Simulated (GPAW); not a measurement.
# 2H-NbOSe monolayer: work function by functional and basis

Wanted: work functions and dipole of 2H-NbOSe monolayer, with the cost of each level.

Calculated with GPAW 26.7.0; GPAW, PAW setups; layer in a repeated cell with vacuum, relaxation of atoms and in-plane cell, in the first sound run; inputs show where later runs differ.

This is a report of a sequence of runs, with most program output left out.

## 1. The structure

The cell holds 3 atoms: 1 Se, 1 Nb and 1 O. Cell: a = 3.210 Å, b = 3.210 Å, c = 17.059 Å, α = 90.0°, β = 90.0°, γ = 120.0°. Vacuum lies along c.

Structure file:

```
Se Nb O
1.0
     3.21023    0.00000    0.00000
    -1.60512    2.78014    0.00000
     0.00000    0.00000   17.05930
Se Nb O
1 1 1
Direct
  0.33333 0.66667 0.41033
  0.00000 0.00000 0.52510
  0.33333 0.66667 0.58967
```

## 2. Relaxation

The atoms are relaxed first, since the surface dipole, and with it the work function, follows the positions of the outer layers.

Contents of run.py:

```python
import json
import numpy as np
from ase import Atoms
from ase.filters import FrechetCellFilter
from ase.optimize import BFGS
from gpaw import GPAW, PW

slab = Atoms(
    ['Se', 'Nb', 'O'],
    positions=[
        [-0.00000, 1.85343, 7.00000],
        [0.00000, 0.00000, 8.95786],
        [-0.00000, 1.85343, 10.05929]],
    cell=[[3.21023, 0.0, 0.0], [-1.60512, 2.78014, 0.0], [0.0, 0.0, 17.0593]],
    pbc=[True, True, True])

slab.calc = GPAW(mode=PW(600), xc='PBE', kpts={'size': (12, 12, 1), 'gamma': True},
                 occupations={'name': 'fermi-dirac', 'width': 0.05}, nbands='160%',
                 convergence={'density': 1e-05}, maxiter=200,
                 symmetry={'tolerance': 1e-3}, txt='slab.txt')
result = {}
# The in-plane cell is free; stress needs a cell that repeats along all three vectors
path = []
opt = BFGS(FrechetCellFilter(slab, mask=[1, 1, 0, 0, 0, 1]), maxstep=0.2)
opt.attach(lambda: path.append((slab.get_potential_energy(), slab.positions.tolist(), slab.get_forces().tolist())))
result['relaxed'] = bool(opt.run(fmax=0.02, steps=45))
result['path'] = path
result['cell'] = slab.cell.tolist()
print('in-plane lattice', slab.cell.cellpar().round(4)[[0, 1, 5]])
energy = slab.get_potential_energy()
fermi = slab.calc.get_fermi_level()
v = slab.calc.get_electrostatic_potential().mean((0, 1)) - fermi
n = slab.calc.get_pseudo_density().mean((0, 1))
L = slab.cell[2, 2]
z = np.arange(len(v)) * L / len(v)
low, high = slab.positions[:, 2].min(), slab.positions[:, 2].max()
below, above = np.interp([low - 4.8, high + 4.8], z, v)
slopes = [np.interp(x, z, np.gradient(v, z)) for x in (low - 4.8, high + 4.8)]
eps = np.array([[slab.calc.get_eigenvalues(k, s) for k in range(len(slab.calc.get_ibz_k_points()))]
                for s in range(slab.calc.get_number_of_spins())]) - fermi
top, bottom = eps[eps < 0].max(), eps[eps > 0].min()
dipole = slab.get_dipole_moment()[2]
print(f'energy {energy:.4f} eV, Fermi level {fermi:.4f} eV, dipole {dipole:.5f} e A')
print(f'potential 4.8 A off the faces, from the Fermi level: lower {below:.4f} eV, upper {above:.4f} eV')
print(f'slope of the potential there: lower {slopes[0]:.5f}, upper {slopes[1]:.5f} eV/A')
print(f'nearest levels on the mesh: {top:.4f} and {bottom:.4f} eV')
print('magnetic moment', round(slab.get_magnetic_moment(), 3))
result.update(energy=energy, fermi=fermi, dipole=dipole, below=below, above=above, slopes=slopes, edges=[top, bottom],
              z=z.tolist(), v=v.tolist(), n=n.tolist(), positions=slab.positions.tolist(),
              forces=slab.get_forces(apply_constraint=False).tolist(), moments=slab.get_magnetic_moments().tolist())
json.dump(result, open('result.json', 'w'))
```

Launch:

```console
$ OMP_NUM_THREADS=1 OPENBLAS_NUM_THREADS=1 python run.py
```

Run time: 4 min. Hardware: 1 thread of Arm Neoverse V1, shared host; peak memory 0.36 GiB.

Numbers from this step:

| Quantity | Value |
| --- | --- |
| dipole along the normal | -0.02095 e·Å |
| levels nearest the Fermi level on the mesh | -7.91e-4, 0.04336 eV from the Fermi level |

Electrostatic potential energy of an electron (without an applied field's), less the Fermi level, planar mean against z:

z (Å), electrostatic potential energy of an electron (without an applied field's), less the Fermi level, planar mean (eV) and a bar from the least value:
```
      0.0        5.4 ##############################
      0.5        5.4 ##############################
      1.0        5.4 ##############################
      1.5        5.4 ##############################
      2.0        5.4 ##############################
      2.5        5.3 ##############################
      3.0        5.3 ##############################
      3.5        5.3 ##############################
      4.0        5.3 ##############################
      4.5        5.3 ##############################
      5.0        5.2 ##############################
      5.5        4.8 #############################
      6.0        3.3 ############################
      6.5       -3.4 ####################
      7.0      -20.1 ##
      7.5      -11.9 ###########
      8.0       -4.0 ####################
      8.5      -13.2 ##########
      9.0      -22.4 
      9.5      -12.7 ##########
     10.0      -10.7 #############
     10.5        2.0 ##########################
     11.0        5.0 #############################
     11.5        5.4 ##############################
     12.0        5.5 ##############################
     12.5        5.5 ##############################
     13.0        5.5 ##############################
     13.5        5.5 ##############################
     14.0        5.5 ##############################
     14.5        5.5 ##############################
     15.0        5.5 ##############################
     15.5        5.4 ##############################
     16.0        5.4 ##############################
     16.5        5.4 ##############################
```

Table of pseudo valence density, planar mean by z:

z (Å), pseudo valence density, planar mean (e/Å³) and a bar from the least value:
```
     0.00       0.00 
     0.52       0.00 
     0.87       0.00 
     1.39       0.00 
     1.74       0.00 
     2.26       0.00 
     2.79       0.00 
     3.13       0.00 
     3.66       0.00 
     4.18       0.00 
     4.53       0.00 
     5.05       0.01 
     5.40       0.02 
     5.92       0.08 ##
     6.44       0.29 #######
     6.79       0.40 #########
     7.31       0.35 ########
     7.83       0.42 #########
     8.18       0.41 #########
     8.70       1.06 ########################
     9.05       1.34 ##############################
     9.57       0.83 ###################
    10.10       0.78 #################
    10.44       0.32 #######
    10.97       0.05 #
    11.49       0.01 
    11.84       0.00 
    12.36       0.00 
    12.71       0.00 
    13.23       0.00 
    13.75       0.00 
    14.10       0.00 
    14.62       0.00 
    15.14       0.00 
    15.49       0.00 
    16.01       0.00 
    16.36       0.00 
    16.89       0.00
```

The relaxation lowered the energy of the cell by 0.229 eV (energies extrapolated to zero smearing; the optimiser's log prints free energies). The largest force left on a free atom is 0.012 eV/Å.

## 3. Plane waves, PBE

The work function is the vacuum plateau of the electrostatic potential less the Fermi level; a dipole layer lets the two faces have plateaus of their own.

This step: GPAW, PAW setups; slab in vacuum (GPAW 26.7.0).

The cell differs from the one that the last finished run ended in (c 17.059 → 16.822 Å).

run.py: that of step 2 with these lines changed.

```diff
@@ -3,4 +3,2 @@
 from ase import Atoms
-from ase.filters import FrechetCellFilter
-from ase.optimize import BFGS
 from gpaw import GPAW, PW
@@ -10,21 +8,14 @@
     positions=[
-        [-0.00000, 1.85343, 7.00000],
-        [0.00000, 0.00000, 8.95786],
-        [-0.00000, 1.85343, 10.05929]],
-    cell=[[3.21023, 0.0, 0.0], [-1.60512, 2.78014, 0.0], [0.0, 0.0, 17.0593]],
-    pbc=[True, True, True])
+        [-0.00000, 1.84707, 7.00000],
+        [0.00000, 0.00000, 8.82924],
+        [-0.00000, 1.84707, 9.82227]],
+    cell=[[3.19921, -0.0, 0.0], [-1.59961, 2.7706, 0.0], [0.0, 0.0, 16.8223]],
+    pbc=[True, True, False])
 
-slab.calc = GPAW(mode=PW(600), xc='PBE', kpts={'size': (12, 12, 1), 'gamma': True},
+slab.calc = GPAW(mode=PW(500), xc='PBE', kpts={'size': (12, 12, 1), 'gamma': True},
                  occupations={'name': 'fermi-dirac', 'width': 0.05}, nbands='160%',
                  convergence={'density': 1e-05}, maxiter=200,
+                 poissonsolver={'dipolelayer': 'xy'},
                  symmetry={'tolerance': 1e-3}, txt='slab.txt')
 result = {}
-# The in-plane cell is free; stress needs a cell that repeats along all three vectors
-path = []
-opt = BFGS(FrechetCellFilter(slab, mask=[1, 1, 0, 0, 0, 1]), maxstep=0.2)
-opt.attach(lambda: path.append((slab.get_potential_energy(), slab.positions.tolist(), slab.get_forces().tolist())))
-result['relaxed'] = bool(opt.run(fmax=0.02, steps=45))
-result['path'] = path
-result['cell'] = slab.cell.tolist()
-print('in-plane lattice', slab.cell.cellpar().round(4)[[0, 1, 5]])
 energy = slab.get_potential_energy()
```

The job ended after 37 s (1 thread; peak memory 0.21 GiB).

Numbers from this step:

```
dipole along the normal                    : -0.01509 e·Å
levels nearest the Fermi level on the mesh : -4.04e-4, 0.04366 eV from the Fermi level
upper work function                        : 5.561 eV
lower work function                        : 5.250 eV
```

Electrostatic potential energy of an electron (without an applied field's), less the Fermi level, planar mean against z:

z (Å), electrostatic potential energy of an electron (without an applied field's), less the Fermi level, planar mean (eV) and a bar from the least value:
```
      0.0        5.4 ##############################
      0.5        5.2 ##############################
      1.0        5.2 ##############################
      1.5        5.2 ##############################
      2.0        5.2 ##############################
      2.5        5.2 ##############################
      3.0        5.2 ##############################
      3.5        5.2 ##############################
      4.0        5.2 ##############################
      4.5        5.2 ##############################
      5.0        5.1 ##############################
      5.5        4.6 #############################
      6.0        2.4 ##########################
      6.5       -6.8 ################
      7.0      -21.8 
      7.5       -8.3 ###############
      8.0       -4.9 ###################
      8.5      -16.8 #####
      9.0      -20.9 #
      9.5      -11.6 ###########
     10.0       -7.2 ################
     10.5        3.3 ###########################
     11.0        5.2 ##############################
     11.5        5.5 ##############################
     12.0        5.5 ##############################
     12.5        5.6 ##############################
     13.0        5.6 ##############################
     13.5        5.6 ##############################
     14.0        5.6 ##############################
     14.5        5.6 ##############################
     15.0        5.6 ##############################
     15.5        5.6 ##############################
     16.0        5.6 ##############################
     16.5        5.5 ##############################
```

Pseudo valence density, planar mean against z:

z (Å), pseudo valence density, planar mean (e/Å³) and a bar from the least value:
```
     0.00       0.00 
     0.56       0.00 
     1.12       0.00 
     1.68       0.00 
     2.24       0.00 
     2.80       0.00 
     3.36       0.00 
     3.93       0.00 
     4.67       0.00 
     5.23       0.01 
     5.79       0.08 ##
     6.36       0.31 #########
     6.92       0.24 #######
     7.48       0.48 #############
     8.04       0.40 ###########
     8.60       1.09 ##############################
     9.16       1.03 ############################
     9.72       0.91 #########################
    10.28       0.38 ##########
    10.84       0.05 #
    11.40       0.01 
    11.96       0.00 
    12.71       0.00 
    13.27       0.00 
    13.83       0.00 
    14.39       0.00 
    14.95       0.00 
    15.51       0.00 
    16.07       0.00 
    16.64       0.00
```

The potential is flat to 7.3e-4 eV/Å where it is read, so the vacuum is wide enough.

## 4. OptPBE vdW: xc = "optPBE-vdW"

The same geometry under optPBE-vdW, to see how far the functional moves the levels against the vacuum (the van der Waals functionals take revPBE setups).

run.py: that of step 3 with these lines changed.

```diff
@@ -14,3 +14,3 @@
 
-slab.calc = GPAW(mode=PW(500), xc='PBE', kpts={'size': (12, 12, 1), 'gamma': True},
+slab.calc = GPAW(mode=PW(500), xc='optPBE-vdW', kpts={'size': (12, 12, 1), 'gamma': True},
                  occupations={'name': 'fermi-dirac', 'width': 0.05}, nbands='160%',
```

Elapsed: 47 s, on 1 thread; peak memory 0.36 GiB.

This step gave:

```
dipole along the normal                    : -0.01733 e·Å
levels nearest the Fermi level on the mesh : -5.05e-5, 0.002639 eV from the Fermi level
upper work function                        : 5.811 eV
lower work function                        : 5.454 eV
```

Table of electrostatic potential energy of an electron (without an applied field's), less the Fermi level, planar mean by z:

| z (Å) | electrostatic potential energy of an electron (without an applied field's), less the Fermi level, planar mean (eV) |
| --- | --- |
| 0.0 | 5.63 |
| 0.5 | 5.45 |
| 1.0 | 5.45 |
| 1.5 | 5.45 |
| 2.0 | 5.45 |
| 2.5 | 5.45 |
| 3.0 | 5.45 |
| 3.5 | 5.45 |
| 4.0 | 5.45 |
| 4.5 | 5.42 |
| 5.0 | 5.29 |
| 5.5 | 4.77 |
| 6.0 | 2.46 |
| 6.5 | -6.76 |
| 7.0 | -21.8 |
| 7.5 | -8.31 |
| 8.0 | -4.96 |
| 8.5 | -16.9 |
| 9.0 | -20.9 |
| 9.5 | -11.6 |
| 10.0 | -7.13 |
| 10.5 | 3.44 |
| 11.0 | 5.40 |
| 11.5 | 5.73 |
| 12.0 | 5.79 |
| 12.5 | 5.81 |
| 13.0 | 5.81 |
| 13.5 | 5.81 |
| 14.0 | 5.81 |
| 14.5 | 5.81 |
| 15.0 | 5.81 |
| 15.5 | 5.81 |
| 16.0 | 5.81 |
| 16.5 | 5.78 |

The pseudo valence density, planar mean by z:

z (Å), pseudo valence density, planar mean (e/Å³) and a bar from the least value:
```
     0.00       0.00 
     0.37       0.00 
     0.93       0.00 
     1.31       0.00 
     1.87       0.00 
     2.24       0.00 
     2.62       0.00 
     3.18       0.00 
     3.55       0.00 
     4.11       0.00 
     4.49       0.00 
     4.86       0.00 
     5.42       0.03 #
     5.79       0.08 ##
     6.36       0.31 #######
     6.73       0.37 #########
     7.10       0.27 ######
     7.66       0.43 ##########
     8.04       0.40 #########
     8.60       1.09 #########################
     8.97       1.30 ##############################
     9.53       0.85 ####################
     9.91       0.85 ###################
    10.28       0.38 #########
    10.84       0.05 #
    11.21       0.01 
    11.78       0.00 
    12.15       0.00 
    12.52       0.00 
    13.08       0.00 
    13.46       0.00 
    14.02       0.00 
    14.39       0.00 
    14.77       0.00 
    15.33       0.00 
    15.70       0.00 
    16.26       0.00 
    16.64       0.00
```

Force by atom:

| atom | x (eV/Å) | y (eV/Å) | z (eV/Å) | size |
| --- | --- | --- | --- | --- |
| Se1 | 0.000 | 0.000 | -0.290 | 0.290 |
| Nb2 | 0.000 | 0.000 | 0.117 | 0.117 |
| O3 | 0.000 | 0.000 | 0.195 | 0.195 |

The upper face's work function is 5.811 eV, against 5.561 eV in the first plane-wave PBE run at this geometry.

## 5. Self-consistent run: xc = "revPBE"

The same geometry under revPBE, to see how far the functional moves the levels against the vacuum.

run.py: that of step 4 with these lines changed.

```diff
@@ -14,3 +14,3 @@
 
-slab.calc = GPAW(mode=PW(500), xc='optPBE-vdW', kpts={'size': (12, 12, 1), 'gamma': True},
+slab.calc = GPAW(mode=PW(500), xc='revPBE', kpts={'size': (12, 12, 1), 'gamma': True},
                  occupations={'name': 'fermi-dirac', 'width': 0.05}, nbands='160%',
```

Wall time 37 s (1 thread); peak memory 0.21 GiB.

Numbers from this step:

| Item | Value |
| --- | --- |
| dipole along the normal | -0.01338 e·Å |
| levels nearest the Fermi level on the mesh | -0.002655, 5.89e-4 eV from the Fermi level |
| upper work function | 5.416 eV |
| lower work function | 5.139 eV |

Electrostatic potential energy of an electron (without an applied field's), less the Fermi level, planar mean against z:

| z (Å) | electrostatic potential energy of an electron (without an applied field's), less the Fermi level, planar mean (eV) |
| --- | --- |
| 0 | 5.28 |
| 1 | 5.14 |
| 2 | 5.14 |
| 3 | 5.14 |
| 4 | 5.13 |
| 5 | 5.00 |
| 6 | 2.28 |
| 7 | -21.9 |
| 8 | -4.98 |
| 9 | -21.0 |
| 10 | -7.35 |
| 11 | 5.04 |
| 12 | 5.40 |
| 13 | 5.41 |
| 14 | 5.42 |
| 15 | 5.42 |
| 16 | 5.42 |

The upper face's work function is 5.416 eV, against 5.561 eV in the first plane-wave PBE run at this geometry.

## 6. Self-consistent run: xc = "LDA"

The same geometry under LDA, to see how far the functional moves the levels against the vacuum.

run.py: that of step 5 with these lines changed.

```diff
@@ -14,3 +14,3 @@
 
-slab.calc = GPAW(mode=PW(500), xc='revPBE', kpts={'size': (12, 12, 1), 'gamma': True},
+slab.calc = GPAW(mode=PW(500), xc='LDA', kpts={'size': (12, 12, 1), 'gamma': True},
                  occupations={'name': 'fermi-dirac', 'width': 0.05}, nbands='160%',
```

The job ended after 36 s (1 thread; peak memory 0.2 GiB).

This step gave:

* dipole along the normal: -0.01929 e·Å
* levels nearest the Fermi level on the mesh: -0.002670, 0.004040 eV from the Fermi level
* upper work function: 5.946 eV
* lower work function: 5.549 eV

Electrostatic potential energy of an electron (without an applied field's), less the Fermi level, planar mean against z:

| z (Å) | electrostatic potential energy of an electron (without an applied field's), less the Fermi level, planar mean (eV) |
| --- | --- |
| 0.0 | 5.75 |
| 0.5 | 5.55 |
| 1.0 | 5.55 |
| 1.5 | 5.55 |
| 2.0 | 5.55 |
| 2.5 | 5.55 |
| 3.0 | 5.55 |
| 3.5 | 5.55 |
| 4.0 | 5.54 |
| 4.5 | 5.52 |
| 5.0 | 5.41 |
| 5.5 | 4.92 |
| 6.0 | 2.66 |
| 6.5 | -6.50 |
| 7.0 | -21.5 |
| 7.5 | -7.98 |
| 8.0 | -4.61 |
| 8.5 | -16.5 |
| 9.0 | -20.6 |
| 9.5 | -11.3 |
| 10.0 | -6.92 |
| 10.5 | 3.65 |
| 11.0 | 5.57 |
| 11.5 | 5.88 |
| 12.0 | 5.93 |
| 12.5 | 5.94 |
| 13.0 | 5.94 |
| 13.5 | 5.95 |
| 14.0 | 5.95 |
| 14.5 | 5.95 |
| 15.0 | 5.95 |
| 15.5 | 5.95 |
| 16.0 | 5.95 |
| 16.5 | 5.91 |

The upper face's work function is 5.946 eV, against 5.561 eV in the first plane-wave PBE run at this geometry.

## 7. Self-consistent run: xc = "vdW-DF2"

The same geometry under vdW-DF2, to see how far the functional moves the levels against the vacuum (the van der Waals functionals take revPBE setups).

run.py: that of step 6 with these lines changed.

```diff
@@ -14,3 +14,3 @@
 
-slab.calc = GPAW(mode=PW(500), xc='LDA', kpts={'size': (12, 12, 1), 'gamma': True},
+slab.calc = GPAW(mode=PW(500), xc='vdW-DF2', kpts={'size': (12, 12, 1), 'gamma': True},
                  occupations={'name': 'fermi-dirac', 'width': 0.05}, nbands='160%',
```

Elapsed: 85 s, on 1 thread; peak memory 0.36 GiB.

This step gave:

* dipole along the normal: -0.02183 e·Å
* levels nearest the Fermi level on the mesh: -0.02642, 0.002820 eV from the Fermi level
* upper work function: 6.010 eV
* lower work function: 5.561 eV

Electrostatic potential energy of an electron (without an applied field's), less the Fermi level, planar mean against z:

| z (Å) | electrostatic potential energy of an electron (without an applied field's), less the Fermi level, planar mean (eV) |
| --- | --- |
| 0.0 | 5.79 |
| 0.5 | 5.56 |
| 1.0 | 5.56 |
| 1.5 | 5.56 |
| 2.0 | 5.56 |
| 2.5 | 5.56 |
| 3.0 | 5.56 |
| 3.5 | 5.56 |
| 4.0 | 5.55 |
| 4.5 | 5.52 |
| 5.0 | 5.39 |
| 5.5 | 4.83 |
| 6.0 | 2.46 |
| 6.5 | -6.82 |
| 7.0 | -21.9 |
| 7.5 | -8.48 |
| 8.0 | -5.22 |
| 8.5 | -17.2 |
| 9.0 | -21.2 |
| 9.5 | -11.6 |
| 10.0 | -7.06 |
| 10.5 | 3.57 |
| 11.0 | 5.58 |
| 11.5 | 5.93 |
| 12.0 | 5.99 |
| 12.5 | 6.00 |
| 13.0 | 6.01 |
| 13.5 | 6.01 |
| 14.0 | 6.01 |
| 14.5 | 6.01 |
| 15.0 | 6.01 |
| 15.5 | 6.01 |
| 16.0 | 6.01 |
| 16.5 | 5.97 |

The upper face's work function is 6.010 eV, against 5.561 eV in the first plane-wave PBE run at this geometry.

[end of part 1 of 2]

[Logs are printed without paths, hosts, clocks, repeated set-up lines and the standing remarks that a program may print on its own settings, such as how far it seeks lower states.]

[Hosts, paths, dates, database ids (printed as entryN), source tags and the programs' standing remarks are cut or masked in the printed files.]
